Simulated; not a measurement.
## How well the gap of GeH/GeH (chair multilayer) can be computed

Wanted: the gap of GeH/GeH (chair multilayer) by functionals, hybrids and G0W0, carried to the basis limit, with what remains uncertain.

Calculated with an electronic-structure code; density functionals, hybrids, G0W0, plane waves, PAW.

This is a report of a sequence of runs, with most program output left out.

**1. Set-up**

The cell holds 8 atoms: 4 Ge and 4 H. Its edges and angles: a = 4.090 Å, b = 4.090 Å, c = 47.200 Å, α = 90.0°, β = 90.0°, γ = 120.0°. Regions: layer 1 (GeH), 4 atoms (2 Ge and 2 H); layer 2 (GeH), 4 atoms (2 Ge and 2 H). Vacuum lies along c.

Structure file:

```cif
data_structure
_symmetry_space_group_name_H-M 'P 1'
_symmetry_Int_Tables_number 1
_cell_length_a 4.0900
_cell_length_b 4.0900
_cell_length_c 47.2000
_cell_angle_alpha 90.000
_cell_angle_beta 90.000
_cell_angle_gamma 120.000
_cell_volume 683.78
loop_
_atom_site_label
_atom_site_type_symbol
_atom_site_fract_x
_atom_site_fract_y
_atom_site_fract_z
_atom_site_occupancy
Ge1 Ge 0.33333 0.66667 0.44258 1
Ge2 Ge 0.66667 0.33333 0.42691 1
H3 H 0.33333 0.66667 0.47564 1
H4 H 0.66667 0.33333 0.39386 1
Ge5 Ge 0.33333 0.66667 0.57309 1
Ge6 Ge 0.66667 0.33333 0.55742 1
H7 H 0.33333 0.66667 0.60614 1
H8 H 0.66667 0.33333 0.52436 1
```

The start is a generated structure, not a measured one. At the settings of the band run the largest force is still 0.05 eV/Å. The Coulomb interaction is cut off across the vacuum.

**2. Relaxing the structure**

A relaxation at this level of theory: leftover forces would pass straight into the levels.

This step: DFT, PBE-D3(BJ), plane waves, PAW; PAW set soft_1.

input.yaml

```yaml
crystal:
  lattice:
    - [4.09, 0.0, 0.0]
    - [-2.045, 3.5420439015, 0.0]
    - [0.0, 0.0, 47.2]
  atoms:
    - { symbol: Ge, position: [0.3333333333, 0.6666666667, 0.4425847458] }
    - { symbol: Ge, position: [0.6666666667, 0.3333333333, 0.4269067796] }
    - { symbol: H, position: [0.3333333333, 0.6666666667, 0.4756355932] }
    - { symbol: H, position: [0.6666666667, 0.3333333333, 0.3938559322] }
    - { symbol: Ge, position: [0.3333333333, 0.6666666667, 0.5730932204] }
    - { symbol: Ge, position: [0.6666666667, 0.3333333333, 0.5574152542] }
    - { symbol: H, position: [0.3333333333, 0.6666666667, 0.6061440678] }
    - { symbol: H, position: [0.6666666667, 0.3333333333, 0.5243644068] }
  periodic: [true, true, false]
kpoints:
  mp_grid: { grid: [6, 6, 1] }
hamiltonian:
  xc: pbe
  dispersion: d3bj
  pseudopotentials: { kind: paw, paw: { folder: soft_1 } }
scf:
  occupations: { method: fermi_dirac, width: 0.02 }
relax:
  f_tol: 0.01
  max_steps: 100
  cell: {}
```

Launch:

```sh
$ dft run input.yaml --threads 4 --pin off --max-ram 17510MiB --backend cpu --events-out ev --progress --plain --runs-dir out
```

It took 9.6 s on 4 threads of AMD EPYC 9R45, shared host; peak memory 1.2 GiB.

Relaxation path:

```
step  energy less that of the first step (eV)  largest force component (eV/Å)  volume (Å³)
   1                                   0.0000                          0.1334       683.78
   2                                  -0.0350                          0.0470       673.47
   3                                  -0.0612                          0.0988       663.87
   4                                  -0.0821                          0.0637       663.97
   5                                  -0.0892                          0.0399       665.46
   6                                  -0.0907                          0.0128       670.24
   7                                  -0.0910                          0.0010       669.43
  8*                                  -0.0899                          0.0008       669.43
```

Relaxation steps marked * repeat the geometry before them on a plane-wave basis chosen anew for their cell, so energy and pressure can jump there.

The run keeps the 12 symmetry operations that it works with, so distortions that break them were not tested.

```
cell as run  before  after  change
      a (Å)   4.090  4.047  -1.1 %
      b (Å)   4.090  4.047  -1.1 %
```

The atoms that moved most (Å, along periodic axes as changes of fractional coordinates times the final cell, across vacuum about the mean position):

```
atom     dx     dy      dz  length
  H7  0.000  0.000  -0.669   0.669
  H4  0.000  0.000   0.669   0.669
 Ge2  0.000  0.000   0.659   0.659
 Ge5  0.000  0.000  -0.659   0.659
 Ge1  0.000  0.000   0.654   0.654
 Ge6  0.000  0.000  -0.654   0.654
  H8  0.000  0.000  -0.641   0.641
  H3  0.000  0.000   0.641   0.641
```

**3. PBE bands**

The cheap functional maps the bands first; the places of the edges decide which points the dearer methods must see.

This step: DFT, PBE, plane waves, PAW; PAW set soft_1.

The cell differs from the one that the last finished run ended in (c 47.200 → 40.600 Å).

input.yaml

```yaml
crystal:
  lattice:
    - [4.0468565265, 0.0, 0.0]
    - [-2.0234282633, 3.5046805574, 0.0]
    - [0.0, 0.0, 40.6]
  atoms:
    - { symbol: Ge, position: [0.3333333333, 0.6666666667, 0.4493656809] }
    - { symbol: Ge, position: [0.6666666667, 0.3333333333, 0.4312639235] }
    - { symbol: H, position: [0.3333333333, 0.6666666667, 0.4874590013] }
    - { symbol: H, position: [0.6666666667, 0.3333333333, 0.3930794254] }
    - { symbol: Ge, position: [0.3333333333, 0.6666666667, 0.5687360765] }
    - { symbol: Ge, position: [0.6666666667, 0.3333333333, 0.5506343191] }
    - { symbol: H, position: [0.3333333333, 0.6666666667, 0.6069205746] }
    - { symbol: H, position: [0.6666666667, 0.3333333333, 0.5125409987] }
  periodic: [true, true, false]
kpoints:
  mp_grid: { grid: [6, 6, 1] }
  band_path:
    path:
      - [0, 0, 0]
      - [0.5, 0, 0]
      - [0.3333333333333, 0.3333333333333, 0]
      - [0, 0, 0]
    npoints: 10
hamiltonian:
  xc: pbe
  pseudopotentials: { kind: paw, paw: { folder: soft_1 } }
scf:
  occupations: { method: fermi_dirac, width: 0.02 }
  n_extra_bands: 6
output:
  eigenvalues: true
  forces: true
  stress: true
  write_density: true
  write_potential: true
  elf: true
  volumetric_format: npy
```

Run time: 2.9 s. Hardware: 4 threads; peak memory 1 GiB.

This step gave:

- filled bands: 30
- gap: 0.9682 eV
- valence top at: Γ
- conduction bottom at: Γ
- least direct gap: 0.9682 eV
- cell height: 40.6 Å
- thickness between outer atoms: 8.682 Å
- ionisation potential (top face): 4.887 eV
- electron affinity (top face): 3.918 eV

The gap is direct, at Γ.

Electronic bands along the path, in eV, zero at the top of the highest nominally filled band:

```
  point  band 27  band 28  band 29  band 30  band 31  band 32  band 33  band 34
      Γ    -0.05    -0.05     0.00     0.00     0.97     1.25     3.84     4.10
halfway    -2.62    -2.14    -0.97    -0.91     2.16     2.41     3.90     4.50
      M    -2.94    -2.69    -1.58    -1.51     1.86     1.94     3.61     4.01
halfway    -3.06    -2.72    -2.48    -2.44     3.34     3.48     3.96     4.12
      K    -3.32    -3.23    -2.83    -2.83     3.78     3.98     3.98     4.84
halfway    -2.66    -2.33    -1.65    -1.54     3.62     3.67     3.80     3.88
      Γ    -0.05    -0.05     0.00     0.00     0.97     1.25     3.84     4.10
```

Valence density in the ca plane at fractional y = 0.333, with atoms of Ge and H within 0.2 Å of it. It is the smooth field of the valence electrons, not physical close to the nuclei.

Ten steps, logarithmic in the rise over the least value, from '0' (0 e/Å³) to '9' (34 e/Å³), each cell a mean:
```
00000000000000000000000111100000000011111000
00000000000000000000111233210000011113321000
00000000000000000001222587310000122247841000
00000000000000000002332699410000133259962000
00000000000000000001222476310000122237741000
00000000000000000000011222110000001112221000
00000000000000000000000111100000000001111000
00000000000000000000000001100000000000111000
00000000000000000000000001100000000000010000
00000000000000000000000001100000000000010000
00000000000000000000000001100000000000111000
```
Columns run along c (16.0 Å, from fractional 0.22 to 0.61 of the cell), rows up along a (4.0 Å). Atoms in or near the plane, at fractional coordinates: Ge at (0.43, 0.67), H at (0.39, 0.67), Ge at (0.55, 0.67), H at (0.51, 0.67).

Electrostatic potential energy in the ca plane at fractional y = 0.333, with atoms of Ge and H within 0.2 Å of it. With pseudopotentials it is smooth inside the atoms' cores, unlike the true potential.

Ten even steps from '0' (-27 eV) to '9' (0 eV), each cell a mean:
```
99999999999999999999998766789999999876678899
99999999999999999999886200378999988730026899
99999999999999999996242010058999734401103799
99999999999999999983021011048999600201102799
99999999999999999997453000068999845500004899
99999999999999999999986311479999998741137899
99999999999999999999998766789999999876678899
99999999999999999999999888788999999998888899
99999999999999999999999988778999999998877889
99999999999999999999999988778999999998877889
99999999999999999999999888888999999998888899
```
Columns run along c (16.0 Å, from fractional 0.22 to 0.61 of the cell; values clipped at the 3rd and 97th percentile), rows up along a (4.0 Å). Atoms in or near the plane, at fractional coordinates: Ge at (0.43, 0.67), H at (0.39, 0.67), Ge at (0.55, 0.67), H at (0.51, 0.67).

**4. PBE+SOC**

Spin-orbit coupling can split or shift the edges; a non-collinear run measures by how much.

This step: DFT, PBE with spin-orbit coupling, plane waves, PAW; PAW set soft_1.

Changes to input.yaml since step 3:

```diff
@@ -18,14 +18,13 @@
   band_path:
-    path:
-      - [0, 0, 0]
-      - [0.5, 0, 0]
-      - [0.3333333333333, 0.3333333333333, 0]
-      - [0, 0, 0]
-    npoints: 10
+    path: [[0.0, 0.0, 0.0], [0.5, 0.0, 0.0], [0.3333333333, 0.3333333333, 0.0]]
+    npoints: 1
 hamiltonian:
   xc: pbe
-  pseudopotentials: { kind: paw, paw: { folder: soft_1 } }
+  pseudopotentials: { kind: paw_fr, paw: { folder: soft_1 } }
 scf:
   occupations: { method: fermi_dirac, width: 0.02 }
-  n_extra_bands: 6
+  n_extra_bands: 12
+magnetization:
+  noncollinear: true
+  spin_orbit: true
 output:
@@ -34,5 +33 @@
   stress: true
-  write_density: true
-  write_potential: true
-  elf: true
-  volumetric_format: npy
```

Elapsed: 11 s, on 4 threads; peak memory 2.7 GiB; 41 s of CPU time.

Numbers from this step:

```
gap                             : 0.8745 eV
valence top at                  : Γ
conduction bottom at            : Γ
least direct gap                : 0.8745 eV
ionisation potential (top face) : 4.791 eV
electron affinity (top face)    : 3.917 eV
```

The gap stands −0.09 eV against PBE.

**5. HSE06**

HSE06 mixes in a quarter of exact exchange at short range. Exchange couples all pairs of k points, which makes a full band path dear, so levels are read on the mesh and at chosen points.

This step: DFT, HSE06, plane waves, PAW; PAW set soft_1.

Changes to input.yaml since step 4:

```diff
@@ -16,3 +16,3 @@
 kpoints:
-  mp_grid: { grid: [6, 6, 1] }
+  mp_grid: { grid: [3, 3, 1] }
   band_path:
@@ -21,13 +21,8 @@
 hamiltonian:
-  xc: pbe
-  pseudopotentials: { kind: paw_fr, paw: { folder: soft_1 } }
+  xc: hse06
+  pseudopotentials: { kind: paw, paw: { folder: soft_1 } }
 scf:
-  occupations: { method: fermi_dirac, width: 0.02 }
-  n_extra_bands: 12
-magnetization:
-  noncollinear: true
-  spin_orbit: true
+  occupations: { method: fixed }
+  n_extra_bands: 6
 output:
   eigenvalues: true
-  forces: true
-  stress: true
```

Elapsed: 32 s, on 4 threads; peak memory 4.3 GiB; 2 min of CPU time.

This step gave:

```yaml
gap: 1.858 eV
valence_top_at: Γ
conduction_bottom_at: Γ
least_direct_gap: 1.858 eV
ionisation_potential_top_face: 5.276 eV
electron_affinity_top_face: 3.418 eV
```

The gap stands +0.89 eV against PBE.

**6. G0W0, 3×3×1 mesh, 193 empty bands, screening to 28 eV, PAW set soft_1 files**

G0W0 replaces the xc potential by the self-energy, built once from these orbitals. Only a window of levels is corrected, while the sums run over the empty bands that the input names. This step takes PAW set soft_1 files.

This step: G0W0 on PBE, plane waves, PAW; PAW set soft_1.

Changes to input.yaml since step 5:

```diff
@@ -17,7 +17,4 @@
   mp_grid: { grid: [3, 3, 1] }
-  band_path:
-    path: [[0.0, 0.0, 0.0], [0.5, 0.0, 0.0], [0.3333333333, 0.3333333333, 0.0]]
-    npoints: 1
 hamiltonian:
-  xc: hse06
+  xc: pbe
   pseudopotentials: { kind: paw, paw: { folder: soft_1 } }
@@ -25,4 +22,7 @@
   occupations: { method: fixed }
-  n_extra_bands: 6
-output:
-  eigenvalues: true
+gw:
+  n_empty_bands: 193
+  ecut_chi: 28
+  qp_bands: [v2, c2]
+  qp_kpoints: band_edges
+  screening: { model: contour_deformation }
```

It took 5.7 s on 4 threads; peak memory 1.4 GiB; 20 s of CPU time.

Numbers from this step:

```
bands summed                                 : 223
plane waves in the screening matrix          : 197
G0W0 gap on the mesh                         : 1.461 eV
k of the valence top                         : 0, 0, 0
k of the conduction bottom                   : 0, 0, 0
starting gap on the mesh                     : 0.9456 eV
least direct G0W0 gap on the computed points : 1.461 eV
```

The gap on the mesh goes from 0.95 eV to 1.46 eV, a correction of +0.52 eV. Between the two edge states, bare exchange in place of the xc potential would open the gap by 6.28 eV, and correlation takes back 5.76 eV. The start differs from the 0.97 eV found before because the density comes from another mesh.

**7. G0W0, 3×3×1 mesh, 462 empty bands, screening to 50 eV, PAW set soft_1 files**

Bands and screening cutoff are moved together, since each hides the error of the other.

Changes to input.yaml since step 6:

```diff
@@ -22,5 +22,6 @@
   occupations: { method: fixed }
+  convergence: { dr2_threshold: 1.0e-10 }
 gw:
-  n_empty_bands: 193
-  ecut_chi: 28
+  n_empty_bands: 462
+  ecut_chi: 50.0
   qp_bands: [v2, c2]
```

The job ended after 16 s (4 threads; peak memory 3 GiB; 59 s of CPU time).

Numbers from this step:

| Property | Result |
| --- | --- |
| bands summed | 492 |
| plane waves in the screening matrix | 485 |
| q-points in the mesh | 9 |
| G0W0 gap on the mesh | 1.601 eV |
| k of the valence top | 0, 0, 0 |
| k of the conduction bottom | 0, 0, 0 |
| starting gap on the mesh | 0.9456 eV |
| Z at the valence top | 0.6965 |
| Z at the conduction bottom | 0.7053 |
| least direct G0W0 gap on the computed points | 1.601 eV |

Against the run with 3×3×1 mesh, 193 empty bands, screening to 28 eV, PAW set soft_1 files, the gap moves by +0.14 eV.

Limits: finite bands, cutoff and mesh; coarse mesh for a sheet; no spin-orbit coupling. v1 is the top filled band, c1 the lowest empty one. Levels before and after the correction, in eV, zero at the valence-band top of each column:

```
           conduction bottom  valence top
Kohn-Sham               0.95         0.00
     G0W0               1.60         0.00
```

```
             level  occupation  energy (eV)
Kohn-Sham  Γ v2-v1           2        0.000
Kohn-Sham     Γ c1           0        0.946
Kohn-Sham     Γ c2           0        1.224
     G0W0  Γ v2-v1           2        0.000
     G0W0     Γ c1           0        1.601
     G0W0     Γ c2           0        1.784
```

The parts of the quasiparticle energy at the two band edges (eV; QP = start + Σx + Σc − Vxc):

```
      run               edge  start      Σx     Σc     Vxc     Z     QP
223 bands        valence top  -4.80  -15.93   2.19  -13.94  0.70  -4.61
223 bands  conduction bottom  -3.86  -10.03  -3.57  -14.32  0.71  -3.14
492 bands        valence top  -4.80  -15.93   1.87  -13.94  0.70  -4.93
492 bands  conduction bottom  -3.86  -10.03  -3.75  -14.32  0.71  -3.32
```

**8. The ladder**

Times are wall times on 4 threads of AMD EPYC 9R45, shared host, good to a factor of about two. G0W0 rows are gaps on the mesh, lowered by the amount that the mesh misses the start's edges, a rough step that assumes the same correction there.

```
                     level  gap (eV)  least direct gap (eV)   time
                       PBE      0.97                   0.97  2.9 s
                   PBE+SOC      0.87                   0.87   11 s
                     HSE06      1.86                   1.86   32 s
G0W0@PBE (193 empty bands)      1.46                      -  5.7 s
G0W0@PBE (462 empty bands)      1.60                      -   16 s
```

**9. Adding up the best estimate**

```
                                                                   term      eV  running total (eV)
                                             G0W0 on the mesh, top rung   1.601               1.601
to the limit, by a line in one over the bands through the two top rungs  +0.116               1.717
                                            spin-orbit change, from PBE  −0.094               1.624
```

**10. What came out**

```yaml
pbe_gap: 0.97 eV, direct
hse06: 1.86 eV
g0w0_top_rung_on_the_mesh: 1.60 eV
best_estimate_g0w0_pbe_with_spin_orbit_change: 1.62 eV
gw_settings_of_the_top_rung: 3×3×1 mesh, 462 empty bands, screening to 50 eV, PAW set soft_1 files
known_limits: one-shot GW, static lattice; one k mesh, untested; coarse mesh for a sheet
```

What this shows: The best estimate for G0W0@PBE is 1.62 eV, direct on the mesh, against 0.87 eV at the start (both with spin-orbit coupling). The limit rests on the two highest rungs, unchecked by another pair. Among the functionals HSE06 comes nearest: +0.14 eV from the estimate without its spin-orbit term (1.72 eV). All runs took 77 s, 28 % of it in G0W0. The mesh in the plane is coarse for a sheet; gap and any exciton binding can still move on denser ones.

[Paths, hosts, dates, memory and timing lines, banners, echoed tables and standing remarks are left out of the program output.]

[Logs are printed without paths, hosts, clocks, repeated set-up lines and the standing remarks that a program may print on its own settings, such as how far it seeks lower states.]

[Runs of the session that timed out or met a known fault of the program may be left out.]

[Cells called generated may have been cut or substituted from an entry of the Crystallography Open Database or the Materials Project.]

[Hosts, paths, dates, database ids (printed as entryN), source tags and the programs' standing remarks are cut or masked in the printed files.]
